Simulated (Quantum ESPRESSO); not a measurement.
# GaAs, zinc blende or diamond type, strained in the (001) plane, stepped through biaxial strain in the plane, part 5 of 6

Wanted: a table for GaAs, zinc blende or diamond type, strained in the (001) plane against biaxial strain in the plane, and what can be fitted to it.

Quantum ESPRESSO 7.5; plane-wave DFT, PBE, GBRV ultrasoft pseudopotentials.

So far. Step 6 (Variable-cell relaxation, -3 %):  The last row is no step: it is a fresh SCF in the final cell with a new plane-wave basis, -3 meV from the row before.

### Step 9. Relaxing cell and ions, 3 %

File m7.relax.in:

```
&control
  prefix = 'm7.relax'
  outdir = './out'
  pseudo_dir = './pseudo'
  nstep = 40
  forc_conv_thr = 0.001
  calculation = 'vc-relax'
/
&system
  ibrav = 0
  nat = 4
  ntyp = 2
  ecutwfc = 50
  ecutrho = 250
  occupations = 'fixed'
/
&electrons
  conv_thr = 1e-10
  mixing_beta = 0.6
  electron_maxstep = 120
/
&ions
/
&cell
  cell_dofree = 'z'
  press_conv_thr = 0.3
/
ATOMIC_SPECIES
  Ga  69.7230  ga_pbe_v1.4.uspp.F.UPF
  As  74.9216  as_pbe_v1.uspp.F.UPF
CELL_PARAMETERS angstrom
  4.19053436189000 0.00000000000000 0.00000000000000
  0.00000000000000 4.19053436189000 0.00000000000000
  0.00000000000000 0.00000000000000 5.73360483900000
ATOMIC_POSITIONS crystal
  Ga  0.000000000000 0.000000000000 0.000000000000
  As  0.500000000000 0.000000000000 0.250000001500
  Ga  0.500000000000 0.500000000000 0.500000000000
  As  0.000000000000 0.500000000000 0.749999998500
K_POINTS automatic
  6 6 6 0 0 0
```

The run is started by

```
OMP_NUM_THREADS=1 mpirun -n 4 pw.x -nk 4 -in m7.relax.in > m7.relax.out
```

Output:

```text
[banner, memory and clock lines left out]
Program PWSCF v.7.5 starts
[...]
Message from routine setup:
[...]
number of electrons       =        48.00
     number of Kohn-Sham states=           24
     kinetic-energy cutoff     =      50.0000  Ry
     charge density cutoff     =     250.0000  Ry
[...]
number of k points=    40
[...]
Dense  grid:    45347 G-vectors     FFT dimensions: (  40,  40,  60)
[...]
Starting wfcs are   32 randomized atomic wfcs
[...]
estimated scf accuracy    <      11.97557224 Ry
[...]
estimated scf accuracy    <       6.99612586 Ry
[...]
estimated scf accuracy    <       0.46534797 Ry
[...]
estimated scf accuracy    <       0.02269670 Ry
[...]
estimated scf accuracy    <       0.00014454 Ry
[...]
estimated scf accuracy    <       0.00004067 Ry
[...]
estimated scf accuracy    <       0.00001448 Ry
[...]
estimated scf accuracy    <       0.00000148 Ry
[...]
estimated scf accuracy    <       0.00000020 Ry
[...]
estimated scf accuracy    <       0.00000006 Ry
[...]
estimated scf accuracy    <       0.00000003 Ry
[...]
estimated scf accuracy    <          3.2E-10 Ry
[...]
estimated scf accuracy    <          1.1E-10 Ry
[...]
highest occupied level (ev):     5.9334
!    total energy              =    -911.32896604 Ry
     estimated scf accuracy    <          4.0E-11 Ry
[...]
one-electron contribution =    -836.02543267 Ry
     hartree contribution      =     431.87388709 Ry
     xc contribution           =    -160.08137893 Ry
     ewald contribution        =    -347.09604154 Ry
     convergence has been achieved in  14 iterations
[...]
Total force =     0.000000     Total SCF correction =     0.000001
[...]
estimated scf accuracy    <       0.00000158 Ry
[...]
estimated scf accuracy    <       0.00000022 Ry
[...]
estimated scf accuracy    <       0.00000003 Ry
[...]
estimated scf accuracy    <          3.0E-09 Ry
[...]
estimated scf accuracy    <          2.7E-10 Ry
[...]
highest occupied level (ev):     5.9678
!    total energy              =    -911.32927980 Ry
     estimated scf accuracy    <          7.7E-11 Ry
[...]
one-electron contribution =    -835.31135945 Ry
     hartree contribution      =     431.58228511 Ry
     xc contribution           =    -160.08821168 Ry
     ewald contribution        =    -347.51199377 Ry
     convergence has been achieved in   6 iterations
[...]
Total force =     0.000000     Total SCF correction =     0.000000
[...]
WARNING: bfgs curvature condition failed, Theta= 0.936
[...]
estimated scf accuracy    <       0.00000195 Ry
[...]
estimated scf accuracy    <       0.00000027 Ry
[...]
estimated scf accuracy    <       0.00000004 Ry
[...]
estimated scf accuracy    <          3.7E-09 Ry
[...]
estimated scf accuracy    <          3.5E-10 Ry
[...]
estimated scf accuracy    <          1.0E-10 Ry
[...]
estimated scf accuracy    <          3.2E-12 Ry
[...]
estimated scf accuracy    <          1.9E-12 Ry
[...]
highest occupied level (ev):     6.0058
!    total energy              =    -911.32956994 Ry
     estimated scf accuracy    <          7.1E-14 Ry
[...]
one-electron contribution =    -834.52021780 Ry
     hartree contribution      =     431.25901072 Ry
     xc contribution           =    -160.09574738 Ry
     ewald contribution        =    -347.97261549 Ry
     convergence has been achieved in   9 iterations
[...]
Total force =     0.000000     Total SCF correction =     0.000000
[...]
estimated scf accuracy    <       0.00000440 Ry
[...]
estimated scf accuracy    <       0.00000060 Ry
[...]
estimated scf accuracy    <       0.00000010 Ry
[...]
estimated scf accuracy    <          8.2E-09 Ry
[...]
estimated scf accuracy    <          7.8E-10 Ry
[...]
estimated scf accuracy    <          2.2E-10 Ry
[...]
estimated scf accuracy    <          1.0E-11 Ry
[...]
estimated scf accuracy    <          2.2E-12 Ry
[...]
highest occupied level (ev):     6.0637
!    total energy              =    -911.32989623 Ry
     estimated scf accuracy    <          5.1E-14 Ry
[...]
one-electron contribution =    -833.32290452 Ry
     hartree contribution      =     430.76977575 Ry
     xc contribution           =    -160.10709935 Ry
     ewald contribution        =    -348.66966811 Ry
     convergence has been achieved in   9 iterations
[...]
Total force =     0.000000     Total SCF correction =     0.000000
[...]
estimated scf accuracy    <       0.00001000 Ry
[...]
estimated scf accuracy    <       0.00000141 Ry
[...]
estimated scf accuracy    <       0.00000022 Ry
[...]
estimated scf accuracy    <       0.00000002 Ry
[...]
estimated scf accuracy    <          1.8E-09 Ry
[...]
estimated scf accuracy    <          5.9E-10 Ry
[...]
estimated scf accuracy    <          1.1E-11 Ry
[...]
estimated scf accuracy    <          1.4E-11 Ry
[...]
highest occupied level (ev):     6.1521
!    total energy              =    -911.33013782 Ry
     estimated scf accuracy    <          5.4E-13 Ry
[...]
one-electron contribution =    -831.50239789 Ry
     hartree contribution      =     430.02578927 Ry
     xc contribution           =    -160.12425376 Ry
     ewald contribution        =    -349.72927544 Ry
     convergence has been achieved in   9 iterations
[...]
Total force =     0.000000     Total SCF correction =     0.000000
[...]
estimated scf accuracy    <       0.00000094 Ry
[...]
estimated scf accuracy    <       0.00000013 Ry
[...]
estimated scf accuracy    <       0.00000002 Ry
[...]
estimated scf accuracy    <          1.6E-09 Ry
[...]
estimated scf accuracy    <          1.5E-10 Ry
[...]
estimated scf accuracy    <          4.5E-11 Ry
[...]
estimated scf accuracy    <          1.1E-12 Ry
[...]
estimated scf accuracy    <          1.0E-12 Ry
[...]
highest occupied level (ev):     6.1796
!    total energy              =    -911.33015171 Ry
     estimated scf accuracy    <          8.1E-14 Ry
[...]
one-electron contribution =    -830.93883614 Ry
     hartree contribution      =     429.79545615 Ry
     xc contribution           =    -160.12953725 Ry
     ewald contribution        =    -350.05723447 Ry
     convergence has been achieved in   9 iterations
[...]
Total force =     0.000000     Total SCF correction =     0.000000
[...]
number of electrons       =        48.00
     number of Kohn-Sham states=           24
     kinetic-energy cutoff     =      50.0000  Ry
     charge density cutoff     =     250.0000  Ry
[...]
number of k points=    40
[...]
Dense  grid:    44249 G-vectors     FFT dimensions: (  40,  40,  54)
[...]
Starting wfcs are   32 randomized atomic wfcs
[...]
estimated scf accuracy    <      14.22054147 Ry
[...]
estimated scf accuracy    <       9.11563018 Ry
[...]
```

Elapsed: 2.1 min, on 4 MPI ranks of Arm Neoverse V2, shared host; peak memory 0.48 GiB; 8.2 min of CPU time.

Relaxation path:

```csv
step,energy less that of the first step (eV),largest force (eV/Å),volume (Å³)
1,0.0000,0.0000,100.69
2,-0.0043,0.0000,100.33
3,-0.0082,0.0000,99.94
4,-0.0127,0.0000,99.35
5,-0.0159,0.0000,98.47
6,-0.0161,0.0000,98.20
7,-0.0143,0.0000,98.20
```

```csv
"conventional cell, symmetrised",before,after,change
a (Å),4.191,4.191,+0.0 %
b (Å),4.191,4.191,+0.0 %
c (Å),5.734,5.592,-2.5 %
volume (Å³/atom),25.17,24.55,-2.5 %
```

Final coordinates:

```xyz
4
Lattice="4.1905 0.0000 0.0000 0.0000 4.1905 0.0000 0.0000 0.0000 5.5923" Properties=species:S:1:pos:R:3 pbc="T T T"
Ga    0.0000    0.0000    0.0000
As    2.0953    0.0000    1.3981
Ga    2.0953    2.0953    2.7961
As    0.0000    2.0953    4.1942
```

 The last row is no step: it is a fresh SCF in the final cell with a new plane-wave basis, +2 meV from the row before.

This step gave:

- free energy: -12399.2765 eV
- valence top, on the run's zero: 6.180 eV

### Step 10. Self-consistent run, 3 %

File m7.scf.in:

```
&control
  prefix = 'm7.scf'
  outdir = './out'
  pseudo_dir = './pseudo'
  calculation = 'scf'
  tprnfor = .true.
/
&system
  ibrav = 0
  nat = 4
  ntyp = 2
  ecutwfc = 40
  ecutrho = 200
  occupations = 'fixed'
  nbnd = 28
/
&electrons
  conv_thr = 1e-09
  mixing_beta = 0.6
  electron_maxstep = 120
/
ATOMIC_SPECIES
  Ga  69.7230  ga_pbe_v1.4.uspp.F.UPF
  As  74.9216  as_pbe_v1.uspp.F.UPF
CELL_PARAMETERS angstrom
  4.19053436200000 0.00000000000000 0.00000000000000
  0.00000000000000 4.19053436200000 0.00000000000000
  0.00000000000000 0.00000000000000 5.59225489200000
ATOMIC_POSITIONS crystal
  Ga  0.000000000000 0.000000000000 0.000000000000
  As  0.500000000000 0.000000000000 0.249999999700
  Ga  0.500000000000 0.500000000000 0.500000000000
  As  0.000000000000 0.500000000000 0.750000000300
K_POINTS automatic
  6 6 6 0 0 0
```

The run is started by

```
OMP_NUM_THREADS=1 mpirun -n 4 pw.x -nk 4 -in m7.scf.in > m7.scf.out
```

Output:

```text
[banner, memory and clock lines left out]
Program PWSCF v.7.5 starts
[...]
Message from routine setup:
[...]
number of electrons       =        48.00
     number of Kohn-Sham states=           28
     kinetic-energy cutoff     =      40.0000  Ry
     charge density cutoff     =     200.0000  Ry
[...]
number of k points=    40
[...]
Dense  grid:    31667 G-vectors     FFT dimensions: (  36,  36,  48)
[...]
Starting wfcs are   32 randomized atomic wfcs
[...]
estimated scf accuracy    <      12.63088239 Ry
[...]
estimated scf accuracy    <       7.66573378 Ry
[...]
estimated scf accuracy    <       0.49435127 Ry
[...]
estimated scf accuracy    <       0.08705854 Ry
[...]
estimated scf accuracy    <       0.00015398 Ry
[...]
estimated scf accuracy    <       0.00011968 Ry
[...]
estimated scf accuracy    <       0.00003212 Ry
[...]
estimated scf accuracy    <       0.00002116 Ry
[...]
estimated scf accuracy    <       0.00000251 Ry
[...]
estimated scf accuracy    <       0.00000002 Ry
[...]
estimated scf accuracy    <          8.3E-09 Ry
[...]
estimated scf accuracy    <          1.6E-09 Ry
[...]
highest occupied, lowest unoccupied level (ev):     6.1803    6.4611
!    total energy              =    -911.32457527 Ry
     estimated scf accuracy    <          1.3E-11 Ry
[...]
one-electron contribution =    -830.94074140 Ry
     hartree contribution      =     429.80611166 Ry
     xc contribution           =    -160.13271106 Ry
     ewald contribution        =    -350.05723447 Ry
     convergence has been achieved in  13 iterations
[...]
Total force =     0.000000     Total SCF correction =     0.000002
[...]
```

It took 15 s on 4 MPI ranks; peak memory 0.38 GiB; 60 s of CPU time.

Numbers from this step:

```
free energy                          : -12399.2025 eV
conduction bottom, on the run's zero : 6.461 eV
gap by band count                    : 0.2808 eV
```

### Step 11. Complex band structure, 3 %

File m7.cbs.in:

```
&inputcond
  outdir = './out'
  prefixl = 'm7.scf'
  band_file = 'm7.cbs'
  ikind = 0
  ewind = 4.0
  epsproj = 1e-05
  nz1 = 7
  energy0 = 3.0
  denergy = -0.1
/
3
  0.00000000 0.00000000 1.00000000
  0.50000000 0.00000000 1.00000000
  0.50000000 0.50000000 1.00000000
41
```

The run is started by

```
OMP_NUM_THREADS=1 mpirun -n 4 pwcond.x -in m7.cbs.in > m7.cbs.out
```

Output:

```text
[banner, memory and clock lines left out]
Program PWCOND v.7.5 starts
[citation notice left out]

[...]
./out/m7.scf.save/

     IMPORTANT: XC functional enforced from input :
     Exchange-correlation= PBE
                           (   1   4   3   4   0   0   0)
     Any further DFT definition will be discarded
     Please, verify this is what you really want

     Reading collected, re-writing distributed wavefunctions

===== INPUT FILE containing the left lead =====

     GEOMETRY:

     lattice parameter (alat)  =       7.9190  a.u.
[...]
0.3911714  -0.0000000   2.9000000
 Left moving states:
   k1(2pi/a)   k2(2pi/a)   E-Ef (eV)
  -0.3911714   0.0000000   2.9000000
[... further energies and points left out ...]
---  E-Ef =   -0.9000000  k =    0.5000000   0.5000000
---  ie =         40  ik =          3
 Nchannels of the left tip =            0
 Right moving states:
   k1(2pi/a)   k2(2pi/a)   E-Ef (eV)
 Left moving states:
   k1(2pi/a)   k2(2pi/a)   E-Ef (eV)

---  E-Ef =   -1.0000000  k =    0.5000000   0.5000000
---  ie =         41  ik =          3
 Nchannels of the left tip =            0
 Right moving states:
   k1(2pi/a)   k2(2pi/a)   E-Ef (eV)
 Left moving states:
   k1(2pi/a)   k2(2pi/a)   E-Ef (eV)

[...]
```

It took 2.6 min on 4 MPI ranks; peak memory 0.31 GiB; 11 min of CPU time.

K across = (0, 0) in the cell's reciprocal vectors; values within 0.0025 1/Å of each other count once, columns are sorted by size at each energy, a dash where no further value was kept. The Im kz of the slowest decaying states by energy, zero at the highest filled level of the SCF mesh:

```csv
energy (eV),decay 1 (Å⁻¹),decay 2 (Å⁻¹),decay 3 (Å⁻¹)
-1.00,0.711,1.45,1.80
-0.90,0.696,1.44,1.79
-0.80,0.68,1.43,1.78
-0.70,0.664,1.43,1.77
-0.60,0.648,1.42,1.76
-0.50,0.631,1.41,1.75
-0.40,0.613,1.40,1.74
-0.20,0.577,1.39,1.72
-0.10,0.558,1.38,1.71
0.00,0.009,0.538,-
0.10,0.019,0.101,0.517
0.20,0.017,0.139,0.495
0.30,0.167,0.473,1.35
0.40,0.189,0.449,1.34
0.50,0.207,0.424,1.33
0.60,0.222,0.397,1.33
0.70,0.235,0.368,1.32
0.80,0.246,0.336,1.31
0.90,0.255,0.301,1.30
1.10,0.212,0.27,1.29
1.20,0.148,0.276,1.28
1.30,0.281,1.27,1.57
1.40,0.284,1.26,1.56
1.50,0.011,0.287,1.25
1.60,0.289,1.25,1.54
1.70,0.29,1.24,1.53
1.80,0.291,1.23,1.52
1.90,0.29,1.22,1.51
2.00,0.289,1.21,1.50
2.10,0.288,1.20,1.49
2.20,0.285,1.19,1.48
2.40,0.069,0.278,1.18
2.50,0.08,0.273,1.17
2.60,0.085,0.267,1.16
2.70,0.084,0.261,1.15
2.80,0.078,0.253,1.14
2.90,0.063,0.245,1.13
3.00,0.026,0.235,1.12
```

(Continued in part 6 of 6.)

[Logs are printed without paths, hosts, clocks, repeated set-up lines and the standing remarks that a program may print on its own settings, such as how far it seeks lower states.]

[Hosts, paths, dates, database ids (printed as entryN), source tags and the programs' standing remarks are cut or masked in the printed files.]

[Maps of the electrostatic potential energy from the unnamed code leave out the sawtooth potential of an applied field or a dipole correction, so their vacuum need not be flat; planar profiles and work functions include it.]
